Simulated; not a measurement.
# Collinear magnetic orders of Au/1 ML Co on Au(111), fcc site, 2 substrate layers, part 2 of 2

Does Au/1 ML Co on Au(111), fcc site, 2 substrate layers prefer parallel or opposed moments?

Plane-wave spin-polarised DFT; first run at LDA; each input names its own settings.

So far: Starting point; Coarse relaxation; Relaxation.

**4. Run 1 (ferro +)**

Level of this step: LDA; plane-wave spin-polarised DFT, collinear, PAW, self-consistent single point; PAW set soft_1.

The first start has every moment pointing the same way.

input.yaml reads:

```yaml
crystal:
  lattice:
    - [2.87792491, -2.9e-07, 0.0]
    - [-1.4389622, 2.49235622, 0.0]
    - [0.0, 0.0, 20.578149]
  atoms:
    - { symbol: Au, position: [0.0, 0.0, 0.34548638] }
    - { symbol: Au, position: [0.66666667, 0.33333333, 0.45891491] }
    - { symbol: Co, position: [0.33333333, 0.66666667, 0.55521645], spin: 2.0 }
    - { symbol: Au, position: [0.0, 0.0, 0.65183324] }
magnetization:
  spin_polarized: true
kpoints:
  mp_grid: { grid: [18, 18, 1] }
hamiltonian:
  xc: lda
  pseudopotentials: { kind: paw, paw: { folder: soft_1 }, xc_functional: pbe }
scf:
  occupations: { method: fermi_dirac, width: 0.05 }
  lower_state_search: "off"
checkpoint:
  write: ground.run
  compress: false
  write_wavefunctions: false
  write_every: 100000
```

Started as:

```
> dft run input.yaml --threads 4 --pin off --max-ram 8192MiB --backend cpu --events-out ev --progress --plain --runs-dir out
```

Numbers of over 12 decimals in the logs are rounded to 6 here.

The program printed:

```text
[...]
Crystal: 4 atoms, lattice volume = 147.603 Å³
Basis set: ecut = 420 eV, 2901 PW (Γ)
Bands: 46, of which v1, the nominal top of the filled ones, is band 37 counted from 1 (36 counted from 0)
Symmetry: 6 space group operations
[...]
k-points: 37 of 324 (time reversal used)
[...]
Starting moments: Σ|m| = 2 μB on 1 of 4 sites
[...]
SCF iter   1: F=—  HF=-43666.875350 eV  |F-HF|=—  |Δ(HF+E_count)|=         —  Δρ=1.61e-1 (↑5.23e-2 ↓1.61e-1)  dr2=1.27e2  dr2_m=5.37e0  M=0.188 μB ∫|m|=0.308 μB  β_m=0.30  ethr=3.10e-3  ⟨swp⟩=8.8  Hψ=15431  notcnv=0  defer=33
[...]
SCF iter  19: F=-43660.090707 eV  HF=-43660.090707 eV  |F-HF|=1.02e-10  |Δ(HF+E_count)|=  5.97e-10  Δρ=1.63e-7 (↑1.19e-7 ↓1.63e-7)  dr2=1.24e-10  dr2_m=6.59e-12  M=1.907 μB ∫|m|=2.053 μB  ethr=1.00e-12  ⟨swp⟩=1.0  Hψ=10761  notcnv=0
SCF 1 converged in 19 iterations: F = -43660.090707 eV  dr2 = 1.24e-10
[...]
SCF converged after 19 iterations
an eigenvalue changed by more than its tolerance at an iteration that met the thresholds in force, so the SCF went on 1 time: the last check found none over its tolerance
Magnetization: 1.9071 μB (37.9536 up, 36.0464 down)
Absolute magnetization: 2.0542 μB (∫|ρ↑−ρ↓|, with the PAW one-centre terms)
[...]
Per-site moments (μB) at R_I (Å): [(0.00436753, 1.181873), (0.055555, 1.066772), (1.832237, 1.066772), (0.040763, 1.068824)]
Free energy (F): -43660.090707 eV
[...]
Internal energy: -43660.055912 eV  (E = F + TS)
E sigma→0 (E₀):  -43660.073309 eV
Entropy (-TS):   -0.034796 eV (-8.699 meV/atom)
Fermi energy:    5.247961 eV
[...]
```

It took 20 s on 4 threads of Arm Neoverse V2, shared host; peak memory 0.62 GiB.

In the SCF lines HF is the Harris–Foulkes energy and dr2 the Hartree energy of the density residual, in eV; the loop may stop once dr2 is under the threshold and the program's other checks hold. Hψ counts applications of the Hamiltonian.

Site moment by atom:

```tsv
atom	site moment (μB)
Au1	0.00
Au2	0.06
Co3	1.83
Au4	0.04
```

The run ends ferromagnetic, with moments up to 1.83 μB.

**5. Start 2: antiferro q=(0,1/2,0) +−**

Wavevectors q are in fractions of the reciprocal vectors of the first cell as typed.

Now an order with opposed moments, at the same cutoff and smearing.

The cell is doubled to 8 atoms to hold this order.

input.yaml, the sections that differ from step 4:

```yaml
crystal:
  lattice:
    - [2.87792491, -2.9e-07, 0.0]
    - [-2.8779244, 4.98471244, 0.0]
    - [0.0, 0.0, 20.578149]
  atoms:
    - { symbol: Au, position: [0.0, 0.0, 0.34548638] }
    - { symbol: Au, position: [0.0, 0.5, 0.34548638] }
    - { symbol: Au, position: [0.66666667, 0.166666665, 0.45891491] }
    - { symbol: Au, position: [0.66666667, 0.666666665, 0.45891491] }
    - { symbol: Co, position: [0.33333333, 0.333333335, 0.55521645], spin: 2.0 }
    - { symbol: Co, position: [0.33333333, 0.833333335, 0.55521645], spin: -2.0 }
    - { symbol: Au, position: [0.0, 0.0, 0.65183324] }
    - { symbol: Au, position: [0.0, 0.5, 0.65183324] }
kpoints:
  mp_grid: { grid: [18, 9, 1] }
# magnetization, hamiltonian, scf, checkpoint: as in step 4
```

The program printed:

```text
[...]
Crystal: 8 atoms, lattice volume = 295.206 Å³
Basis set: ecut = 420 eV, 5797 PW (Γ)
Bands: 92, of which v1, the nominal top of the filled ones, is band 74 counted from 1 (73 counted from 0)
Symmetry: 2 space group operations
[...]
k-points: 50 of 162 (time reversal used)
[...]
Starting moments: Σ|m| = 4 μB on 2 of 8 sites
Starting magnetic order: antiferromagnet; a translation exchanges its spin sublattices: spin-degenerate at every k-point
[...]
SCF iter   1: F=—  HF=-87333.786008 eV  |F-HF|=—  |Δ(HF+E_count)|=         —  Δρ=1.19e-1 (↑1.19e-1 ↓1.19e-1)  dr2=2.53e2  dr2_m=1.05e1  M=0.000 μB ∫|m|=0.634 μB  β_m=0.30  ethr=3.10e-3  ⟨swp⟩=7.3  Hψ=19345  notcnv=0  defer=216
[...]
SCF iter  27: F=-87319.842605 eV  HF=-87319.842605 eV  |F-HF|=2.91e-11  |Δ(HF+E_count)|=  2.47e-10  Δρ=5.86e-8 (↑5.86e-8 ↓5.86e-8)  dr2=2.81e-11  dr2_m=5.28e-12  M=0.000 μB ∫|m|=3.654 μB  ethr=1.00e-12  ⟨swp⟩=1.1  Hψ=9238  notcnv=0
SCF 1 converged in 27 iterations: F = -87319.842605 eV  dr2 = 2.81e-11
[...]
SCF converged after 27 iterations
[...]
Magnetization: 0.0000 μB (74.0000 up, 74.0000 down)
Absolute magnetization: 3.6587 μB (∫|ρ↑−ρ↓|, with the PAW one-centre terms)
[...]
Per-site moments (μB) at R_I (Å): [(0.00851043, 1.181873), (-0.00851043, 1.181873), (0.027475, 1.066772), (-0.027475, 1.066772), (1.643187, 1.066772), (-1.643187, 1.066772), (-0.022855, 1.068824), (0.022855, 1.068824)]
Free energy (F): -87319.842605 eV
[...]
Internal energy: -87319.744993 eV  (E = F + TS)
E sigma→0 (E₀):  -87319.793799 eV
Entropy (-TS):   -0.097612 eV (-12.202 meV/atom)
Fermi energy:    5.226168 eV
[...]
```

It took 87 s on 4 threads; peak memory 1.7 GiB.

Site moment by atom:

```tsv
atom	site moment (μB)
Au1	0.01
Au2	-0.01
Au3	0.03
Au4	-0.03
Co5	1.64
Co6	-1.64
Au7	-0.02
Au8	0.02
```

The run ends antiferromagnetic, with moments up to 1.64 μB, 42.4 meV an atom above the first run in free energy.

**6. The states side by side**

Lowest of the starts tried; no proof of the ground state. Ranking, by row:

```tsv
typed order	final state	order kept	energy over the lowest (meV an atom)	energy (meV a magnetic atom)	largest moment (μB)	net moment (μB a cell)	atoms
ferro +	ferromagnetic	yes	0	0	1.832	1.907	4
antiferro q=(0,1/2,0) +-	antiferromagnetic	yes	42.35	169.4	1.643	0	8
```

**7. Outcome**

| Property | Result |
| --- | --- |
| lowest state found | ferromagnetic (typed ferro +) |
| largest site moment in that state | 1.83 μB |
| net moment a cell in that state | 1.91 μB |
| next state | antiferromagnetic, 169 meV a magnetic atom higher |

What this shows: Of the runs that finished, the ferromagnetic state from the start «ferro +» lies lowest, with moments up to 1.83 μB, 169 meV a magnetic atom below the next, an antiferromagnetic state. The moment on Co3 and its copies runs from 1.64 to 1.83 μB over the orders, a modest change.

Caveats: Only free energies at a smearing of 0.05 eV are compared; with states at the Fermi level the differences shift at zero width. Only 2 distinct end states were reached, which is no proof of the ground state: further patterns and wavevectors are not in the ranking. The program's own search for lower states was off in the run that this rests on.

[Logs and program files are shortened in this print: banners, set-up blocks, solver, clock and traceback lines can be left out without a mark of their own.]

[Logs are printed without paths, hosts, clocks, repeated set-up lines and the standing remarks that a program may print on its own settings, such as how far it seeks lower states.]

[Hosts, paths, dates, database ids (printed as entryN), source tags and the programs' standing remarks are cut or masked in the printed files.]

[Where a cell is said to come from a database of computed structures, the database is the Materials Project.]
